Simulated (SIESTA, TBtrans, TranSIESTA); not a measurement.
# Transport through 3 layers of LiF(001) between Ag(100) leads (relaxed at zero bias, lead layers held), part 3 of 3

A study of how the conductance of 3 layers of LiF(001) between Ag(100) leads (relaxed at zero bias, lead layers held) changes with the level of theory. The current runs along the third cell vector; the first and last atoms are layers of the leads.

SIESTA 5.4.2, TranSIESTA 5.4.2 and TBtrans 5.4.2; PBE, numerical atomic orbitals (DZP), PseudoDojo norm-conserving files converted to PSML; other levels are named step by step (the session's first sound run).

So far, conductance (G₀): step 6 (transmission at zero bias) 6.1e-5. Also open channels of the lead: step 6 0.904.

## Step 8: Transmission at zero bias

This step: PBE, numerical atomic orbitals (SZP), PseudoDojo norm-conserving files converted to PSML; Hamiltonian of the periodic cell between leads' self-energies (TBtrans 5.4.2).

Input file TBT.fdf:

```
TS.Voltage 0 eV
TBT.HS DEV.TSHS
%block TBT.k
  18 0 0 0.0
  0 18 0 0.0
  0 0 1 0.0
%endblock TBT.k
%block TBT.Contour.line
  from -0.62 eV to 0.62 eV
  delta 0.04 eV
  method mid-rule
%endblock TBT.Contour.line
TBT.T.Bulk true
TBT.DOS.Gf true
TBT.T.Eig 0
TBT.Elecs.Eta 0.0001 eV
%include DEV.fdf
```

Launch:

```bash
$ OMP_NUM_THREADS=1 mpirun -n 4 tbtrans TBT.fdf > szp.tbt0.out
```

The log of the run:

```text
[set-up: chosen lines alone; mixer, timer, moment and ruler lines and repeats of a warning are left out throughout]
                           *  WELCOME TO TBtrans  *
reinit: Reading from file TBT.fdf
reinit: System Label: DEV
tbt: Number of transport k-points = 164
tbt: Electronic temperature (reference)             =  300.0000 K
tbt: No applied bias
tbt:           >> Electrodes <<
tbt: >> Left
tbt:   Chemical shift                               =    0.000000 eV
tbt:   Electronic temperature                       =  300.000000 K
[...]
tbt:   Chemical shift                               =    0.000000 eV
tbt:   Electronic temperature                       =  300.000000 K
tbt:   Electrode self-energy imaginary Eta          =  0.1000E-03 eV
ts:              >> TBtrans contour <<
 Left principal cell is perfect!
 Right principal cell is perfect!
Region (11): [A]-device
  [ 5 -- 15 ]
  [ 1 -- 4 ]
  [ 16 -- 19 ]
  [ 12 -- 15 ]
Region (3): [TRI] device region
tbt: [memory] sum of electrode and sparse: 3.872 MB
tbt: Estimated file size of DEV.TBT.nc: 4.160 MB
[...]
Currents (ensure entire Fermi function window):
Left -> Right, V [V] / I [A]:  0.00000     V /  0.00000     A
Left -> Right, V [V] / P [W]:  0.00000     V /  0.00000     W
```

Elapsed: 22 s, on 4 MPI ranks of Arm Neoverse V2, shared host; peak memory 0.19 GiB.

One spin. Table of transmission by energy, zero at the Fermi level:

energy (eV), transmission and a bar from the least value:
```
   -0.600    0.00006 
   -0.560    0.00006 
   -0.480    0.00006 #
   -0.440    0.00006 #
   -0.360    0.00007 ##
   -0.320    0.00007 ###
   -0.240    0.00007 ####
   -0.200    0.00007 #####
   -0.160    0.00007 #####
   -0.080    0.00007 #######
   -0.040    0.00007 ######
    0.000    0.00007 #######
    0.040    0.00007 ########
    0.080    0.00007 ##########
    0.160    0.00007 ############
    0.200    0.00008 ##############
    0.240    0.00008 ################
    0.320    0.00008 ####################
    0.360    0.00008 #######################
    0.400    0.00008 #########################
    0.440    0.00008 ####################
    0.480    0.00008 ######################
    0.560    0.00009 ##########################
    0.600    0.00009 ##############################
```

The conductance is 7.0e-5 G0, 15 % over that of the case periodic cell. Per area that is a resistance of 15.9 Ω µm².

## Step 9: The junction at zero bias, case functional LDA, periodic cell

This step: LDA, numerical atomic orbitals (DZP), PseudoDojo norm-conserving files converted to PSML; periodic run of the junction (SIESTA 5.4.2).

Changed here: functional LDA, periodic cell. The functional moves the levels of the channel against the Fermi level. The electrode was run again at this level first.

Input file DEV.fdf:

```
SystemLabel DEV
NumberOfAtoms 19
NumberOfSpecies 3
%block ChemicalSpeciesLabel
  1 47 Ag
  2 9 F
  3 3 Li
%endblock ChemicalSpeciesLabel
LatticeConstant 1.0 Ang
%block LatticeVectors
  2.934493 0.000000 0.000000
  0.000000 2.934493 0.000000
  0.000000 0.000000 34.400000
%endblock LatticeVectors
AtomicCoordinatesFormat Ang
%block AtomicCoordinatesAndAtomicSpecies
  0.000000 0.000000 1.037500 1
  1.467247 1.467247 3.112500 1
  0.000000 0.000000 5.187500 1
  1.467247 1.467247 7.262500 1
  0.000000 0.000000 9.366077 1
  1.467247 1.467247 11.380428 1
  1.467247 1.467247 14.134349 2
  -0.000000 -0.000000 14.139501 3
  0.000000 0.000000 16.162183 2
  1.467247 1.467247 16.162270 3
  1.467247 1.467247 18.191586 2
  0.000000 0.000000 18.185636 3
  1.467247 1.467247 20.944705 1
  0.000000 0.000000 22.959922 1
  1.467247 1.467247 25.064441 1
  0.000000 0.000000 27.137500 1
  1.467247 1.467247 29.212500 1
  0.000000 0.000000 31.287500 1
  1.467247 1.467247 33.362500 1
%endblock AtomicCoordinatesAndAtomicSpecies
XC.Functional LDA
XC.Authors PW92
PAO.BasisSize DZP
PAO.EnergyShift 0.01 Ry
PAO.SplitNorm 0.15
Mesh.Cutoff 300 Ry
ElectronicTemperature 300 K
Spin non-polarized
MaxSCFIterations 200
SCF.MustConverge true
SCF.DM.Tolerance 0.0001
SCF.H.Tolerance 0.001 eV
SCF.Mixer.Method Pulay
SCF.Mixer.Weight 0.05
SCF.Mixer.History 10
WriteMullikenPop 1
PAO.Polarization.NonPerturbative true
%block kgrid.MonkhorstPack
  10 0 0 0.0
  0 10 0 0.0
  0 0 2 0.0
%endblock kgrid.MonkhorstPack
%block TS.Elecs
  Left
  Right
%endblock TS.Elecs
%block TS.Elec.Left
  HS ELEC.TSHS
  DM-init bulk
  chemical-potential Left
  semi-inf-direction -A3
  electrode-position 1
  bulk true
  Eta 0.0001 eV
  Out-of-core true
  tbt.Out-of-core false
%endblock TS.Elec.Left
%block TS.Elec.Right
  HS ELEC.TSHS
  DM-init bulk
  chemical-potential Right
  semi-inf-direction +A3
  electrode-position end -1
  bulk true
  Eta 0.0001 eV
  Out-of-core true
  tbt.Out-of-core false
%endblock TS.Elec.Right
%block TS.ChemPots
  Left
  Right
%endblock TS.ChemPots
%block TS.ChemPot.Left
  mu V/2
  contour.eq
    begin
      C-Left
      T-Left
    end
%endblock TS.ChemPot.Left
%block TS.Contour.C-Left
  part circle
  from -110.0 eV + V/2 to -10 kT + V/2
  points 40
  method g-legendre
%endblock TS.Contour.C-Left
%block TS.Contour.T-Left
  part tail
  from prev to inf
  points 10
  method g-fermi
%endblock TS.Contour.T-Left
%block TS.ChemPot.Right
  mu -V/2
  contour.eq
    begin
      C-Right
      T-Right
    end
%endblock TS.ChemPot.Right
%block TS.Contour.C-Right
  part circle
  from -110.0 eV - V/2 to -10 kT - V/2
  points 40
  method g-legendre
%endblock TS.Contour.C-Right
%block TS.Contour.T-Right
  part tail
  from prev to inf
  points 10
  method g-fermi
%endblock TS.Contour.T-Right
TS.Elecs.Neglect.Principal true
TS.Contours.Eq.Pole 2.5 eV
%block TS.Contours.nEq
  neq
%endblock TS.Contours.nEq
%block TS.Contour.nEq.neq
  part line
  from -|V|/2 - 5 kT to |V|/2 + 5 kT
  delta 0.02 eV
  method mid-rule
%endblock TS.Contour.nEq.neq
Diag.ParallelOverK true
SaveElectrostaticPotential true
DM.UseSaveDM true
SolutionMethod diagon
TS.HS.Save true
```

Launch:

```bash
$ OMP_NUM_THREADS=1 mpirun -n 4 siesta DEV.fdf > lda.scf0.out
```

The log of the run:

```text
[...]
initatomlists: Number of atoms, orbitals, and projectors:     19   304   297
siesta: k-grid: Number of k-points = 116
Attempting to read DM from file... Failed...
InitMesh: MESH = 32 x 32 x 360 = 368640
[...]
iscf     Eharris(eV)        E_KS(eV)     FreeEng(eV)     dDmax    Ef(eV) dHmax(eV)
[...]
scf:   25   -57405.419861   -57405.419860   -57405.430317  0.000024 -3.618629  0.001150
   scf:   26   -57405.419860   -57405.419860   -57405.430317  0.000057 -3.618734  0.001249
   scf:   27   -57405.419860   -57405.419860   -57405.430317  0.000013 -3.618759  0.001258
   scf:   28   -57405.419862   -57405.419861   -57405.430317  0.000041 -3.618770  0.000636
[...]
SCF Convergence by DM+H criterion
max |DM_out - DM_in|         :     0.0000405697
max |H_out - H_in|      (eV) :     0.0006358258
SCF cycle converged after 28 iterations
siesta:         Total =  -57405.419861
siesta:         Fermi =      -3.618770
Job completed
```

Wall time 93 s (4 MPI ranks); peak memory 1 GiB.

Counted from each run's Fermi level, the end layer's on-site energies lie 0.0079 eV from those of the bulk electrode, a small step on average. The largest force on an atom between the electrode layers is 0.38 eV/Å.

## Step 10: Transmission at zero bias

This step: LDA, numerical atomic orbitals (DZP), PseudoDojo norm-conserving files converted to PSML; Hamiltonian of the periodic cell between leads' self-energies (TBtrans 5.4.2).

TBT.fdf is that of step 8.

Launch:

```bash
$ OMP_NUM_THREADS=1 mpirun -n 4 tbtrans TBT.fdf > lda.tbt0.out
```

The log of the run:

```text
[set-up: chosen lines alone; mixer, timer, moment and ruler lines and repeats of a warning are left out throughout]
                           *  WELCOME TO TBtrans  *
reinit: Reading from file TBT.fdf
reinit: System Label: DEV
tbt: Number of transport k-points = 164
tbt: Electronic temperature (reference)             =  300.0000 K
tbt: No applied bias
tbt:           >> Electrodes <<
tbt: >> Left
tbt:   Chemical shift                               =    0.000000 eV
tbt:   Electronic temperature                       =  300.000000 K
[...]
tbt:   Chemical shift                               =    0.000000 eV
tbt:   Electronic temperature                       =  300.000000 K
tbt:   Electrode self-energy imaginary Eta          =  0.1000E-03 eV
ts:              >> TBtrans contour <<
 Left principal cell is perfect!
 Right principal cell is perfect!
Region (11): [A]-device
  [ 5 -- 15 ]
  [ 1 -- 4 ]
  [ 16 -- 19 ]
  [ 12 -- 15 ]
Region (3): [TRI] device region
tbt: [memory] sum of electrode and sparse: 5.837 MB
tbt: Estimated file size of DEV.TBT.nc: 5.964 MB
[...]
Currents (ensure entire Fermi function window):
Left -> Right, V [V] / I [A]:  0.00000     V /  0.00000     A
Left -> Right, V [V] / P [W]:  0.00000     V /  0.00000     W
```

The job ended after 57 s (4 MPI ranks; peak memory 0.2 GiB).

One spin. The transmission by energy, zero at the Fermi level:

```
energy (eV)  transmission
     -0.600        3.0e-4
     -0.560        2.8e-4
     -0.520        2.7e-4
     -0.480        2.6e-4
     -0.440        2.4e-4
     -0.400        2.2e-4
     -0.360        2.1e-4
     -0.320        1.9e-4
     -0.280        1.7e-4
     -0.240        1.6e-4
     -0.200        1.4e-4
     -0.160        1.3e-4
     -0.120        1.2e-4
     -0.080        1.1e-4
     -0.040        1.0e-4
      0.000        9.4e-5
      0.040        8.8e-5
      0.080        8.2e-5
      0.120        7.8e-5
      0.160        7.4e-5
      0.200        7.2e-5
      0.240        7.0e-5
      0.280        6.9e-5
      0.320        7.1e-5
      0.360        7.8e-5
      0.400        1.2e-4
      0.440        2.6e-4
      0.480        6.9e-5
      0.520        5.6e-5
      0.560        5.4e-5
      0.600        5.5e-5
```

The conductance is 9.5e-5 G0, 1.6 times that of the case periodic cell. The thermopower is positive, since T(E) falls through the Fermi level. The layers next to the electrodes carry up to 14 times the density of states of their neighbours, as a mean over the energy window, which a clean join to the bulk electrodes would not give, so these densities of states aren't the junction's own. In two junctions of this kind that were run again with their own Hamiltonian in the electrode layers, the excess vanished and the conductance moved by 4 and 5 % (one of them with a smaller broadening too); single k-points can move more. Per area that is a resistance of 11.7 Ω µm².

## Step 11: The junction at zero bias

This step: PBE, numerical atomic orbitals (DZP), PseudoDojo norm-conserving files converted to PSML; periodic run of the junction (SIESTA 5.4.2).

 The transverse mesh named in this case acts in the transmission step alone.

DEV.fdf, as its differences from that of step 9:

```diff
@@ -36,4 +36,4 @@
 %endblock AtomicCoordinatesAndAtomicSpecies
-XC.Functional LDA
-XC.Authors PW92
+XC.Functional GGA
+XC.Authors PBE
 PAO.BasisSize DZP
```

Launch:

```bash
$ OMP_NUM_THREADS=1 mpirun -n 4 siesta DEV.fdf > dense.scf0.out
```

The log of the run:

```text
[...]
initatomlists: Number of atoms, orbitals, and projectors:     19   304   297
siesta: k-grid: Number of k-points = 116
Attempting to read DM from file... Failed...
InitMesh: MESH = 32 x 32 x 360 = 368640
[...]
iscf     Eharris(eV)        E_KS(eV)     FreeEng(eV)     dDmax    Ef(eV) dHmax(eV)
[...]
scf:   23   -57431.450991   -57431.450989   -57431.460900  0.000117 -3.164079  0.005455
   scf:   24   -57431.450991   -57431.450990   -57431.460900  0.000081 -3.164186  0.001253
   scf:   25   -57431.450991   -57431.450991   -57431.460900  0.000055 -3.164242  0.001112
   scf:   26   -57431.450991   -57431.450991   -57431.460901  0.000043 -3.164234  0.000945
[...]
SCF Convergence by DM+H criterion
max |DM_out - DM_in|         :     0.0000426603
max |H_out - H_in|      (eV) :     0.0009449164
SCF cycle converged after 26 iterations
siesta:         Total =  -57431.450991
siesta:         Fermi =      -3.164234
Job completed
```

Run time: 89 s. Hardware: 4 MPI ranks; peak memory 1 GiB.

Counted from each run's Fermi level, the end layer's on-site energies lie 0.0078 eV from those of the bulk electrode, a small step on average.

## Step 12: T(E) at 0 V

This step: PBE, numerical atomic orbitals (DZP), PseudoDojo norm-conserving files converted to PSML; Hamiltonian of the periodic cell between leads' self-energies (TBtrans 5.4.2).

TBT.fdf, as its differences from that of step 10:

```diff
@@ -3,4 +3,4 @@
 %block TBT.k
-  18 0 0 0.0
-  0 18 0 0.0
+  36 0 0 0.0
+  0 36 0 0.0
   0 0 1 0.0
```

Launch:

```bash
$ OMP_NUM_THREADS=1 mpirun -n 4 tbtrans TBT.fdf > dense.tbt0.out
```

The log of the run:

```text
[set-up: chosen lines alone; mixer, timer, moment and ruler lines and repeats of a warning are left out throughout]
                           *  WELCOME TO TBtrans  *
reinit: Reading from file TBT.fdf
reinit: System Label: DEV
tbt: Number of transport k-points = 650
tbt: Electronic temperature (reference)             =  300.0000 K
tbt: No applied bias
tbt:           >> Electrodes <<
tbt: >> Left
tbt:   Chemical shift                               =    0.000000 eV
tbt:   Electronic temperature                       =  300.000000 K
[...]
tbt:   Chemical shift                               =    0.000000 eV
tbt:   Electronic temperature                       =  300.000000 K
tbt:   Electrode self-energy imaginary Eta          =  0.1000E-03 eV
ts:              >> TBtrans contour <<
 Left principal cell is perfect!
 Right principal cell is perfect!
Region (11): [A]-device
  [ 5 -- 15 ]
  [ 1 -- 4 ]
  [ 16 -- 19 ]
  [ 12 -- 15 ]
Region (3): [TRI] device region
tbt: [memory] sum of electrode and sparse: 6.079 MB
tbt: Estimated file size of DEV.TBT.nc: 23.623 MB
[...]
Currents (ensure entire Fermi function window):
Left -> Right, V [V] / I [A]:  0.00000     V /  0.00000     A
Left -> Right, V [V] / P [W]:  0.00000     V /  0.00000     W
```

Elapsed: 3.8 min, on 4 MPI ranks; peak memory 0.21 GiB.

One spin. Transmission against energy, zero at the Fermi level:

```
energy (eV)  transmission
     -0.600        8.4e-5
     -0.560        8.3e-5
     -0.520        8.2e-5
     -0.480        8.0e-5
     -0.440        7.9e-5
     -0.400        7.7e-5
     -0.360        7.6e-5
     -0.320        7.4e-5
     -0.280        7.3e-5
     -0.240        7.1e-5
     -0.200        7.0e-5
     -0.160        6.8e-5
     -0.120        6.7e-5
     -0.080        6.6e-5
     -0.040        6.5e-5
      0.000        6.4e-5
      0.040        6.3e-5
      0.080        6.3e-5
      0.120        6.2e-5
      0.160        6.2e-5
      0.200        9.3e-5
      0.240        6.2e-5
      0.280        6.3e-5
      0.320        6.6e-5
      0.360        6.9e-5
      0.400        7.3e-5
      0.440        7.8e-5
      0.480        9.3e-5
      0.520        1.4e-4
      0.560        7.8e-5
      0.600        6.8e-5
```

The conductance is 6.4e-5 G0, 5.7 % over that of the case periodic cell. The thermopower is positive, since T(E) falls through the Fermi level. The layers next to the electrodes carry up to 36 times the density of states of their neighbours, as a mean over the energy window, which a clean join to the bulk electrodes would not give, so these densities of states aren't the junction's own. In two junctions of this kind that were run again with their own Hamiltonian in the electrode layers, the excess vanished and the conductance moved by 4 and 5 % (one of them with a smaller broadening too); single k-points can move more. Per area that is a resistance of 17.3 Ω µm².

## Step 13: Levels compared

This step: transmission of one junction over levels of basis, functional and code, with cost (SIESTA post-processed).

The levels are set side by side. They share one geometry, unless a row names other leads, so they differ by the settings that each row names.

Times from shared hosts. Ladder, by row:

```
                                 level  program  T at E_F, sum over listed spins  conductance (G0)  r.m.s. of T(E) from the first row  core-minutes, all zero-bias steps
                         periodic cell  TBtrans                          6.05e-5           6.06e-5                                  0                              10.66
              basis SZP, periodic cell  TBtrans                          6.95e-5           6.97e-5                            2.02e-5                               4.83
         functional LDA, periodic cell  TBtrans                          9.39e-5           9.47e-5                            9.89e-5                              10.88
periodic cell, transverse k mesh 36×36  TBtrans                          6.39e-5           6.41e-5                            2.00e-5                              22.05
```

1e-10 stands for smaller values and for energies where a level's lead has no channel. The transmission by energy, zero at the Fermi level:

```
energy (eV)  periodic cell  basis SZP, periodic cell  functional LDA, periodic cell  periodic cell, transverse k mesh …
     -0.600         8.9e-5                    6.3e-5                         3.0e-4                              8.4e-5
     -0.520         8.7e-5                    6.4e-5                         2.7e-4                              8.2e-5
     -0.440         8.3e-5                    6.4e-5                         2.4e-4                              7.9e-5
     -0.360         7.8e-5                    6.5e-5                         2.1e-4                              7.6e-5
     -0.240         7.1e-5                    6.7e-5                         1.6e-4                              7.1e-5
     -0.160         6.7e-5                    6.8e-5                         1.3e-4                              6.8e-5
     -0.080         6.3e-5                    6.9e-5                         1.1e-4                              6.6e-5
      0.000         6.0e-5                    6.9e-5                         9.4e-5                              6.4e-5
      0.080         5.8e-5                    7.2e-5                         8.2e-5                              6.3e-5
      0.160         5.7e-5                    7.4e-5                         7.4e-5                              6.2e-5
      0.240         5.6e-5                    7.7e-5                         7.0e-5                              6.2e-5
      0.360         5.5e-5                    8.3e-5                         7.8e-5                              6.9e-5
      0.440         5.2e-5                    8.0e-5                         2.6e-4                              7.8e-5
      0.520         5.3e-5                    8.3e-5                         5.6e-5                              1.4e-4
      0.600         5.5e-5                    8.9e-5                         5.5e-5                              6.8e-5
```

## Step 14: Outcome

```yaml
conductance_periodic_cell: 6.1e-5 G₀
conductance_basis_szp_periodic_cell: 7.0e-5 G₀
conductance_functional_lda_periodic_cell: 9.5e-5 G₀
conductance_periodic_cell_transverse_k_mesh_36x36: 6.4e-5 G₀
largest_force_component_left_on_a_free_atom_in_the_relaxation_shown_at_its_settings: 0.0706 eV/Å
```

The conductance is 6.1e-5 G0 by periodic cell and spans 6.1e-5 (periodic cell) to 9.5e-5 G0 (functional LDA, periodic cell) over the 4 levels of the ladder counted here; side tests aren't counted. So the choice matters moderately. In the case periodic cell the junction passes 0.0067 % of what the lead's channels allow, which is tunnelling. Among rungs that give a conductance the cost spans 4.8 to 22 core-minutes on shared hosts, where costs within about 30 % count as alike and the number of cycles enters too; among the ladder's rungs the cheapest within 10 % of the conductance by periodic cell is periodic cell, a match at the Fermi level that need not hold over the whole curve. T(E) is not on one transverse mesh throughout (18×18 and 36×36), so differences between cases hold the meshes' errors too. The join to the bulk electrodes is poor in 3 of the transmission runs shown, as the density of states beside them shows, so differences of a few per cent between cases aren't significant. The barrier is strained to the lead's lattice, with one termination and registry; semilocal functionals give it too small a gap. Of the session's 16 records, 4 are not shown: repeated electrode runs and relaxations, cycles of the same form as earlier ones, some side tests of settings, or summaries that rest on unsound runs.

[Logs are printed without paths, hosts, clocks, repeated set-up lines and the standing remarks that a program may print on its own settings, such as how far it seeks lower states.]

[Hosts, paths, dates, database ids (printed as entryN), source tags and the programs' standing remarks are cut or masked in the printed files.]

[The hand estimate by Mott's formula is printed only where it lies within 25 % of the full integral.]
